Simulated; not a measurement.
```
! title: AlInH6 (built on the sites of a database entry of AlH3): from the cell to its phonons
! method: DFT PBEsol, scalar-relativistic, plane waves, PAW
! program: unnamed code
! settings of one run: cutoff 420 eV, 9×9×9 k-mesh, 3×3×3 q-mesh, fixed occupations
! cost: 5 runs, 15 min in all on 8 threads of Arm Neoverse V2, shared host (the runs of this entry)
! notes: The structure was built from a prototype and need not be the compound’s stable phase. The program’s warnings: phonon interpolation lacks quadrupole term. The program warns that the interpolation holds no quadrupole term, so branches close to Γ can be off in this crystal. The starting cell was built on a prototype and not taken from a measurement, so the phase need not exist. These are harmonic frequencies at zero temperature: anharmonic shifts, linewidths and thermal expansion are left out.
! space group after relaxation (within 0.01 Å): R-3
! volume per atom: 9.55 Å³
! gap on the k-mesh: 0.492 eV
! highest optical mode at the zone centre (no LO-TO term): 1771 cm⁻¹
! top of the zone-centre spectrum with the field: 1771 cm⁻¹
! lowest optical zone-centre mode: 177 cm⁻¹
! mean high-frequency dielectric constant: 5.96
! mean static dielectric constant: 20.0
! largest Born charge (third of the trace): 3.16 e
! lowest mode on the q mesh (acoustic modes at Γ apart): 58.9 cm⁻¹
! highest frequency on the path or at a solved wavevector: 1771 cm⁻¹
! zero-point energy per atom: 144 meV
! heat capacity at 300 K: 11.4 J/(mol atoms K)
! vibrational entropy at 300 K: 11.5 J/(mol atoms K)
! Debye temperature (second moment): 1722 K
! imaginary modes on the 3×3×3 q mesh: none
CELL_PARAMETERS angstrom
2.30290 1.32958 4.15944
-2.30290 1.32958 4.15944
0.00000 -2.65916 4.15944
ATOMIC_POSITIONS crystal
Al 0.00000 0.00000 0.00000
In 0.50000 0.50000 0.50000
H 0.91658 0.61064 0.23512
H 0.23512 0.91658 0.61064
H 0.61064 0.23512 0.91658
H 0.08342 0.38936 0.76488
H 0.76488 0.08342 0.38936
H 0.38936 0.76488 0.08342
```

[Logs are printed without paths, hosts, clocks, repeated set-up lines and the standing remarks that a program may print on its own settings, such as how far it seeks lower states.]

[Hosts, paths, dates, database ids (printed as entryN), source tags and the programs' standing remarks are cut or masked in the printed files.]
